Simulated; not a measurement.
## Σ9 (221) boundary in fcc Al: structure and resistance

Wanted: what the Σ9 (221) boundary in fcc Al costs an interconnect.

Main program and level: unnamed code; plane-wave DFT, LDA, PAW files; relaxation of a bicrystal slab with its lowest layers held; PAW set soft_1, in the first sound run; inputs show where later runs differ.

**1. The starting structure**

The cell holds 28 atoms: 28 Al. Its edges and angles: a = 2.862 Å, b = 8.587 Å, c = 29.891 Å, α = 90.0°, β = 90.0°, γ = 90.0°. It derives from Al. built on the (2 2 1) plane; 2 overlapping atoms removed and the grains opened by 0 Å. Vacuum lies along c.

**2. Relaxing the bicrystal**

The boundary is built by mirroring the lower grain in the boundary plane and removing any atoms that overlap. A thin bicrystal slab is relaxed first, with the lowest layers held and the upper grain free to shift and open.

input.yaml

```yaml
crystal:
  lattice:
    - [2.862347037, 0.0, 0.0]
    - [0.0, 8.5870411111, 0.0]
    - [0.0, 0.0, 29.8905266676]
  atoms:
    - { symbol: Al, position: [1.0, 0.6666666667, 0.1672770793] }
    - { symbol: Al, position: [0.5, 0.9444444445, 0.1898481659] }
    - { symbol: Al, position: [0.0, 0.2222222223, 0.2124192526] }
    - { symbol: Al, position: [0.5, 0.5, 0.2349903392] }
    - { symbol: Al, position: [0.0, 0.7777777778, 0.2575614258] }
    - { symbol: Al, position: [0.5, 0.0555555556, 0.2801325124] }
    - { symbol: Al, position: [1.0, 0.3333333334, 0.3027035991] }
    - { symbol: Al, position: [0.5, 0.6111111111, 0.3252746857] }
    - { symbol: Al, position: [0.0, 0.8888888889, 0.3478457723] }
    - { symbol: Al, position: [0.5, 0.1666666667, 0.3704168589] }
    - { symbol: Al, position: [0.0, 0.4444444445, 0.3929879456] }
    - { symbol: Al, position: [0.5, 0.7222222222, 0.4155590322] }
    - { symbol: Al, position: [0.0, 0.0, 0.4381301188] }
    - { symbol: Al, position: [0.0, 0.4444444445, 0.4832722921] }
    - { symbol: Al, position: [0.5, 0.1666666667, 0.5058433787] }
    - { symbol: Al, position: [0.0, 0.8888888889, 0.5284144653] }
    - { symbol: Al, position: [0.5, 0.6111111111, 0.5509855519] }
    - { symbol: Al, position: [1.0, 0.3333333334, 0.5735566386] }
    - { symbol: Al, position: [0.5, 0.0555555556, 0.5961277252] }
    - { symbol: Al, position: [0.0, 0.7777777778, 0.6186988118] }
    - { symbol: Al, position: [0.5, 0.5, 0.6412698984] }
    - { symbol: Al, position: [0.0, 0.2222222223, 0.6638409851] }
    - { symbol: Al, position: [0.5, 0.9444444445, 0.6864120717] }
    - { symbol: Al, position: [1.0, 0.6666666667, 0.7089831583] }
    - { symbol: Al, position: [0.5, 0.3888888889, 0.731554245] }
    - { symbol: Al, position: [0.0, 0.1111111112, 0.7541253316] }
    - { symbol: Al, position: [0.5, 0.8333333334, 0.7766964182] }
    - { symbol: Al, position: [0.0, 0.5555555556, 0.7992675048] }
kpoints:
  mp_grid: { grid: [8, 3, 1] }
hamiltonian:
  xc: lda
  pseudopotentials: { kind: paw, paw: { folder: soft_1 }, xc_functional: pbe }
scf:
  occupations: { method: fermi_dirac, width: 0.1 }
relax:
  f_tol: 0.03
  max_steps: 80
  constraints: [{ sites: [0, 1, 2, 3, 4] }]
```

The run is started by

```bash
dft run input.yaml --threads 4 --pin off --max-ram 15360MiB --backend cpu --events-out ev --progress --plain --runs-dir out
```

Numbers of over 12 decimals in the logs are rounded to 6 here.

The program printed:

```text
Engine: dft, aarch64-unknown-linux-gnu
Pseudopotentials: kind: paw
Pseudopotential: Al, paw, valence charge 3, recommended cutoff 420 eV (normal), soft_1/Al.paw
Functional definition: SPW92
  exchange = slater_x
  correlation = pw_c
Crystal: 28 atoms, lattice volume = 734.682 Å³
Basis set: ecut = 420 eV, 14359 PW (Γ)
Bands: 70, of which v1, the nominal top of the filled ones, is band 42 counted from 1 (41 counted from 0)
Symmetry: 2 space group operations
Space group: Pm (ITA 6), of the structure as read, at distance tolerance 9.0e-5 Å
k-points: 10 of 24 (time reversal used)
Non-local potential: Al, projectors of the file, l = 0: 2, l = 1: 2, l = 2: 1
PAW form: soft (Blöchl's): semilocal exchange-correlation on the pseudo side does not see the compensation charge
PAW frozen core: Al, regenerated for the run's functional, and the local potential with it (the file was generated under x = pbe(κ = 0.804, μ = 0.219515), c = pbe(β = 0.066725))
PAW one-centre angular grid: Al, 110 points (default); XC on 64 Gauss nodes
Initial density: superposition of atomic densities (neutral atoms: chi_scale 0, normalization atom)
Initial wavefunctions: pseudopotential atomic-orbital guess
Functional: x = slater, c = lda
SCF iter   1: F=—  HF=-14359.680726 eV  |F-HF|=—  |Δ(HF+E_count)|=         —  Δρ=1.99e-2  dr2=3.53e1  ethr=3.10e-3  ⟨swp⟩=9.3  Hψ=4214  notcnv=0  defer=22
preconditioner: auto → LDOS  [metal: Δε(μ)=0.072 eV  Ē_g=6.546 eV  σ=0.100 eV  W_gap=0.18  n_scr=74 (ndim 8)  ℏωp=12.6 eV  f_vac=0.245  D(μ)=10.48/eV (n_scr^D=54)  β→1.0]
SCF iter   2: F=—  HF=-14356.412224 eV  |F-HF|=—  |Δ(HF+E_count)|=    3.27e0  Δρ=9.52e-3  dr2=6.02e0  ethr=3.10e-3  ⟨swp⟩=5.6  Hψ=2079  notcnv=0  defer=54
SCF iter   3: F=—  HF=-14355.957045 eV  |F-HF|=—  |Δ(HF+E_count)|=   4.55e-1  Δρ=2.08e-3  dr2=2.64e-1  ethr=3.10e-3  ⟨swp⟩=4.4  Hψ=1424  notcnv=0  defer=45
SCF iter   4: F=—  HF=-14355.928811 eV  |F-HF|=—  |Δ(HF+E_count)|=   2.82e-2  Δρ=4.37e-4  dr2=3.88e-3  ethr=3.14e-4  ⟨swp⟩=2.8  Hψ=1124  notcnv=0  defer=49
SCF iter   5: F=—  HF=-14355.928399 eV  |F-HF|=—  |Δ(HF+E_count)|=   4.13e-4  Δρ=1.19e-4  dr2=4.25e-4  ethr=4.62e-6  ⟨swp⟩=2.2  Hψ=1215  notcnv=0  defer=49
SCF iter   6: F=-14355.928408 eV  HF=-14355.928411 eV  |F-HF|=2.82e-6  |Δ(HF+E_count)|=   1.25e-5  Δρ=3.29e-5  dr2=1.36e-5  ethr=2.68e-8  ⟨swp⟩=4.0  Hψ=2816  notcnv=0
SCF 1 converged in 6 iterations: F = -14355.928408 eV  dr2 = 1.36e-5
  greatest PAW one-centre occupation: 0.498 electrons in one spin orbital (limit 2), on the Al atom at site 0 (counted from 0), in its partial waves of l = 0
relax step   1: F+E_penalty+E_count = -14355.92840845 eV  Δ(F+E_penalty+E_count) = +0.000e0 eV  max|allowed force component| = 3.907e-1 eV/Å  Δτ_max = 0.0000 Å  (6 SCF iters, dr2 threshold 2.25e-5 eV, accepted)
Initial density: handed on by an earlier stage of this run
Initial wavefunctions: those handed on with the density
iter 1 solved again at ethr=1.96e-4 eV; its pass at ethr=3.10e-3 eV (dr2=1.65e-1 eV) is discarded
SCF iter   1: F=—  HF=-14356.125469 eV  |F-HF|=—  |Δ(HF+E_count)|=         —  Δρ=2.21e-3  dr2=2.34e-1  ethr=1.96e-4  ⟨swp⟩=2.3  Hψ=2825  notcnv=0  defer=49
eigensolver tolerance schedule calibrated: the retry pair's looser diagonalisation under-reported the residual by θ = 0.30 (0.25/decade); ethr = c·dr2/N_el runs at the constant in force after the calibration composes with the one it found (an armed cap, an earlier calibration), c = 1.7e-2
preconditioner: auto → LDOS  [metal: Δε(μ)=0.054 eV  Ē_g=6.435 eV  σ=0.100 eV  W_gap=0.13  n_scr=74 (ndim 8)  ℏωp=12.6 eV  f_vac=0.263  D(μ)=11.01/eV (n_scr^D=58)  β→1.0]
SCF iter   2: F=—  HF=-14356.101314 eV  |F-HF|=—  |Δ(HF+E_count)|=   2.42e-2  Δρ=1.06e-3  dr2=3.53e-2  ethr=4.59e-5  ⟨swp⟩=3.0  Hψ=1315  notcnv=0  defer=49
SCF iter   3: F=—  HF=-14356.096501 eV  |F-HF|=—  |Δ(HF+E_count)|=   4.81e-3  Δρ=2.10e-4  dr2=1.52e-3  ethr=6.93e-6  ⟨swp⟩=2.1  Hψ=1139  notcnv=0  defer=49
SCF iter   4: F=—  HF=-14356.096253 eV  |F-HF|=—  |Δ(HF+E_count)|=   2.49e-4  Δρ=4.11e-5  dr2=3.78e-5  ethr=2.98e-7  ⟨swp⟩=3.1  Hψ=1418  notcnv=0  defer=49
SCF iter   5: F=-14356.096256 eV  HF=-14356.096256 eV  |F-HF|=1.51e-8  |Δ(HF+E_count)|=   2.87e-6  Δρ=1.12e-5  dr2=1.39e-6  ethr=1.88e-9  ⟨swp⟩=5.0  Hψ=2135  notcnv=0
SCF 2 converged in 5 iterations: F = -14356.096256 eV  dr2 = 1.39e-6
relax step   2: F+E_penalty+E_count = -14356.09625559 eV  Δ(F+E_penalty+E_count) = -1.678e-1 eV  max|allowed force component| = 1.623e-1 eV/Å  Δτ_max = 0.1969 Å  (5 SCF iters, dr2 threshold 9.54e-6 eV, accepted)
iter 1 solved again at ethr=6.16e-4 eV; its pass at ethr=3.10e-3 eV (dr2=5.17e-1 eV) is discarded
SCF iter   1: F=—  HF=-14356.261634 eV  |F-HF|=—  |Δ(HF+E_count)|=         —  Δρ=3.01e-3  dr2=5.42e-1  ethr=6.16e-4  ⟨swp⟩=1.1  Hψ=3061  notcnv=0  defer=45
preconditioner: auto → LDOS  [metal: Δε(μ)=0.046 eV  Ē_g=6.450 eV  σ=0.100 eV  W_gap=0.11  n_scr=74 (ndim 8)  ℏωp=12.6 eV  f_vac=0.269  D(μ)=10.45/eV (n_scr^D=54)  β→1.0]
SCF iter   2: F=—  HF=-14356.226680 eV  |F-HF|=—  |Δ(HF+E_count)|=   3.50e-2  Δρ=8.51e-4  dr2=2.00e-2  ethr=6.16e-4  ⟨swp⟩=1.9  Hψ=795  notcnv=0  defer=45
SCF iter   3: F=—  HF=-14356.223496 eV  |F-HF|=—  |Δ(HF+E_count)|=   3.18e-3  Δρ=2.88e-4  dr2=2.94e-3  ethr=2.38e-5  ⟨swp⟩=2.1  Hψ=1097  notcnv=0  defer=45
SCF iter   4: F=—  HF=-14356.222990 eV  |F-HF|=—  |Δ(HF+E_count)|=   5.06e-4  Δρ=4.68e-5  dr2=4.20e-5  ethr=3.50e-6  ⟨swp⟩=2.4  Hψ=1087  notcnv=0  defer=45
SCF iter   5: F=—  HF=-14356.222924 eV  |F-HF|=—  |Δ(HF+E_count)|=   6.51e-5  Δρ=1.41e-5  dr2=3.90e-6  ethr=5.00e-8  ⟨swp⟩=2.7  Hψ=1239  notcnv=0  defer=45
SCF iter   6: F=-14356.222925 eV  HF=-14356.222925 eV  |F-HF|=8.18e-8  |Δ(HF+E_count)|=   2.21e-7  Δρ=2.76e-6  dr2=1.76e-7  ethr=1.96e-9  ⟨swp⟩=4.7  Hψ=2197  notcnv=0
SCF 3 converged in 6 iterations: F = -14356.222925 eV  dr2 = 1.76e-7
  greatest PAW one-centre occupation: 0.497 electrons in one spin orbital (limit 2), on the Al atom at site 0 (counted from 0), in its partial waves of l = 0
relax step   3: F+E_penalty+E_count = -14356.22292456 eV  Δ(F+E_penalty+E_count) = -1.267e-1 eV  max|allowed force component| = 1.141e-1 eV/Å  Δτ_max = 0.1922 Å  (6 SCF iters, dr2 threshold 1.65e-6 eV, accepted)
[...]
relax step   4: F+E_penalty+E_count = -14356.34844551 eV  Δ(F+E_penalty+E_count) = -1.255e-1 eV  max|allowed force component| = 6.363e-2 eV/Å  Δτ_max = 0.1973 Å  (6 SCF iters, dr2 threshold 2.25e-6 eV, accepted)
[...]
relax step   5: F+E_penalty+E_count = -14356.42401582 eV  Δ(F+E_penalty+E_count) = -7.557e-2 eV  max|allowed force component| = 6.359e-2 eV/Å  Δτ_max = 0.1914 Å  (7 SCF iters, dr2 threshold 1.26e-6 eV, accepted)
[...]
relax step   6: F+E_penalty+E_count = -14356.45385351 eV  Δ(F+E_penalty+E_count) = -2.984e-2 eV  max|allowed force component| = 8.608e-2 eV/Å  Δτ_max = 0.1947 Å  (6 SCF iters, dr2 threshold 1.26e-6 eV, accepted)
[...]
relax step   7: F+E_penalty+E_count = -14356.45055196 eV  Δ(F+E_penalty+E_count) = +3.302e-3 eV  max|allowed force component| = 6.348e-2 eV/Å  Δτ_max = 0.1626 Å  (6 SCF iters, dr2 threshold 7.40e-6 eV, rejected (line search))
SCF iter   1: F=—  HF=-14356.463949 eV  |F-HF|=—  |Δ(HF+E_count)|=         —  Δρ=9.53e-4  dr2=4.00e-2  ethr=9.38e-4  ⟨swp⟩=3.8  Hψ=1654  notcnv=0  defer=47
preconditioner: auto → LDOS  [metal: Δε(μ)=0.084 eV  Ē_g=6.543 eV  σ=0.100 eV  W_gap=0.21  n_scr=74 (ndim 8)  ℏωp=12.6 eV  f_vac=0.286  D(μ)=9.32/eV (n_scr^D=46)  β→1.0]
SCF iter   2: F=—  HF=-14356.459245 eV  |F-HF|=—  |Δ(HF+E_count)|=   4.70e-3  Δρ=5.36e-4  dr2=1.67e-2  ethr=4.76e-5  ⟨swp⟩=2.5  Hψ=1223  notcnv=0  defer=47
SCF iter   3: F=—  HF=-14356.457508 eV  |F-HF|=—  |Δ(HF+E_count)|=   1.74e-3  Δρ=9.88e-5  dr2=6.19e-4  ethr=1.98e-5  ⟨swp⟩=2.4  Hψ=954  notcnv=0  defer=47
SCF iter   4: F=—  HF=-14356.457427 eV  |F-HF|=—  |Δ(HF+E_count)|=   8.10e-5  Δρ=3.23e-5  dr2=6.53e-5  ethr=7.37e-7  ⟨swp⟩=2.1  Hψ=1101  notcnv=0  defer=47
SCF iter   5: F=—  HF=-14356.457346 eV  |F-HF|=—  |Δ(HF+E_count)|=   8.11e-5  Δρ=7.16e-6  dr2=2.45e-6  ethr=7.77e-8  ⟨swp⟩=1.7  Hψ=860  notcnv=0  defer=47
SCF iter   6: F=-14356.457347 eV  HF=-14356.457347 eV  |F-HF|=2.15e-8  |Δ(HF+E_count)|=   2.36e-7  Δρ=1.71e-6  dr2=4.63e-8  ethr=1.19e-10  ⟨swp⟩=4.1  Hψ=3004  notcnv=0
SCF 8 converged in 6 iterations: F = -14356.457347 eV  dr2 = 4.63e-8
relax step   8: F+E_penalty+E_count = -14356.45734659 eV  Δ(F+E_penalty+E_count) = -3.493e-3 eV  max|allowed force component| = 1.999e-2 eV/Å  Δτ_max = 0.0258 Å  (6 SCF iters, accepted)
SCF converged after 6 iterations
Free energy (F): -14356.457347 eV
Harris-Foulkes:  -14356.457347 eV  (|F-HF|=2.15e-8)
Internal energy: -14356.135409 eV  (E = F + TS)
E sigma→0 (E₀):  -14356.296378 eV
Entropy (-TS):   -0.321938 eV (-11.498 meV/atom)
Fermi energy:    3.317431 eV
--- Per-component energies (eV) ---
  E_band       = -79.063885
  E_kinetic    = 622.592782
  E_local      = -17076.022862  (includes V_loc(G=0)·N_el)
  E_nonlocal   = 301.831559
  E_hartree    = 8498.144082
  E_xc         = -1039.963002
  E_vxc        = -816.225464  (∫ρ·V_xc dr)
  E_paw        = -12466.065725  (= ΣΔE_a)
  E_vpaw       = -107.517306  (= ΣTr[D̂ρ^β])
  E_aug_tail   = -0.000110  (compensation charges beyond the density's cutoff)
  E_ewald      = 6801.787803
  E_core_change = 1.560065  (= ΣΔE_core)
  E_smearing   = -0.321938  (= −TS)
  E_closure    = 0.000000  (closes the sum)
  Σ components = -14356.457347   (vs F -14356.457347, Δ=0.00e0)
--- Forces (eV/Å), atoms counted from 1 ---
  atom   1  Al     0.00000000     0.14295736     0.39802910
  atom   2  Al     0.00000000    -0.01401738     0.13678864
  atom   3  Al     0.00000000    -0.10038770    -0.03093016
  atom   4  Al     0.00000000    -0.02970153    -0.24712813
  atom   5  Al     0.00000000     0.01855507    -0.25282185
  atom   6  Al     0.00000000    -0.00653819     0.00150571
  atom   7  Al     0.00000000    -0.00559735     0.01428516
  atom   8  Al     0.00000000     0.01051812    -0.00359606
  atom   9  Al     0.00000000    -0.01081462     0.01427004
  atom  10  Al     0.00000000     0.01207417    -0.01999142
  atom  11  Al     0.00000000    -0.00210236    -0.00026089
  atom  12  Al     0.00000000    -0.00628569     0.00326413
  atom  13  Al     0.00000000    -0.00809704    -0.01430935
  atom  14  Al     0.00000000     0.00349716    -0.00321633
  atom  15  Al     0.00000000    -0.00287536     0.01172499
  atom  16  Al     0.00000000    -0.00126362    -0.00416523
  atom  17  Al     0.00000000     0.00991609    -0.00051778
  atom  18  Al     0.00000000    -0.00615865    -0.00040700
  atom  19  Al     0.00000000     0.00483885     0.00413764
  atom  20  Al     0.00000000    -0.00555947    -0.00507642
  atom  21  Al     0.00000000    -0.00324813     0.00067495
  atom  22  Al     0.00000000     0.00498609    -0.00822026
  atom  23  Al     0.00000000     0.00081324    -0.00319977
  atom  24  Al     0.00000000    -0.00238528    -0.00565036
  atom  25  Al     0.00000000     0.00339871    -0.00029501
  atom  26  Al     0.00000000    -0.00559644     0.00196511
  atom  27  Al     0.00000000    -0.00105760     0.00895721
  atom  28  Al     0.00000000     0.00012223     0.00380414
  max |Σ_I F_I| component: 3.79e-4 eV/Å
--- Relaxed structure (8 steps of the walk, 7 accepted, 0 SCFs on fresh bases) ---
  F+E_penalty+E_count = -14356.45734659 eV   max|allowed force component| = 1.999e-2 eV/Å
  atoms:
    - { symbol: Al, position: [1.0, 0.666667, 0.1672770793] }
    - { symbol: Al, position: [0.5, 0.944444, 0.1898481659] }
    - { symbol: Al, position: [0.0, 0.222222, 0.2124192526] }
    - { symbol: Al, position: [0.5, 0.500000, 0.2349903392] }
    - { symbol: Al, position: [0.0, 0.777778, 0.2575614258] }
    - { symbol: Al, position: [0.5, 0.054118, 0.279266] }
    - { symbol: Al, position: [1.0, 0.333310, 0.298697] }
    - { symbol: Al, position: [0.5, 0.618408, 0.322378] }
    - { symbol: Al, position: [0.0, 0.885383, 0.344234] }
    - { symbol: Al, position: [0.5, 0.180469, 0.366171] }
    - { symbol: Al, position: [0.0, 0.455464, 0.383896] }
    - { symbol: Al, position: [0.5, 0.716714, 0.430301] }
    - { symbol: Al, position: [0.0, 0.0038067, 0.426370] }
    - { symbol: Al, position: [0.0, 0.450486, 0.470945] }
    - { symbol: Al, position: [0.5, 0.178020, 0.487063] }
    - { symbol: Al, position: [0.0, 0.889716, 0.509522] }
    - { symbol: Al, position: [0.5, 0.623486, 0.530841] }
    - { symbol: Al, position: [1.0, 0.340938, 0.556506] }
    - { symbol: Al, position: [0.5, 0.064377, 0.574734] }
    - { symbol: Al, position: [0.0, 0.787224, 0.596977] }
    - { symbol: Al, position: [0.5, 0.507000, 0.620105] }
    - { symbol: Al, position: [0.0, 0.227072, 0.642455] }
    - { symbol: Al, position: [0.5, 0.950974, 0.662146] }
    - { symbol: Al, position: [1.0, 0.674246, 0.682966] }
    - { symbol: Al, position: [0.5, 0.389956, 0.710207] }
    - { symbol: Al, position: [0.0, 0.117412, 0.729855] }
    - { symbol: Al, position: [0.5, 0.849400, 0.749219] }
    - { symbol: Al, position: [0.0, 0.581345, 0.769014] }
```

It took 87 s on 4 threads of Arm Neoverse V1, shared host; peak memory 1.3 GiB.

Relaxation path:

```csv
step,energy less that of the first step (eV),largest force component (eV/Å)
1,0.0000,0.3907
2,-0.1678,0.1623
3,-0.2945,0.1141
4,-0.4200,0.0636
5,-0.4956,0.0636
6,-0.5254,0.0861
7,-0.5221,0.0635
8,-0.5289,0.0200
```

Relaxation step 7 was tried and not accepted.

The run keeps the 2 symmetry operations that it works with, so distortions that break them were not tested.

The atoms that moved most (Å):

```csv
atom,dx,dy,dz,length
Al28,0.000,0.221,-0.904,0.931
Al27,0.000,0.138,-0.821,0.833
Al24,0.000,0.065,-0.778,0.780
Al23,0.000,0.056,-0.725,0.727
Al26,0.000,0.054,-0.725,0.727
Al20,0.000,0.081,-0.649,0.654
Al19,0.000,0.076,-0.639,0.644
Al22,0.000,0.042,-0.639,0.641
```

Numbers from this step:

```yaml
free_energy: -14356.4573 eV
energy_at_zero_smearing: -14356.2964 eV
fermi_energy: 3.317 eV
```

The largest force component on a free atom ends at 0.020 eV/Å, under the tolerance of 0.03, after 8 steps.

(Part 1 of 3 ends here.)

[Logs are printed without paths, hosts, clocks, repeated set-up lines and the standing remarks that a program may print on its own settings, such as how far it seeks lower states.]

[Hosts, paths, dates, database ids (printed as entryN), source tags and the programs' standing remarks are cut or masked in the printed files.]
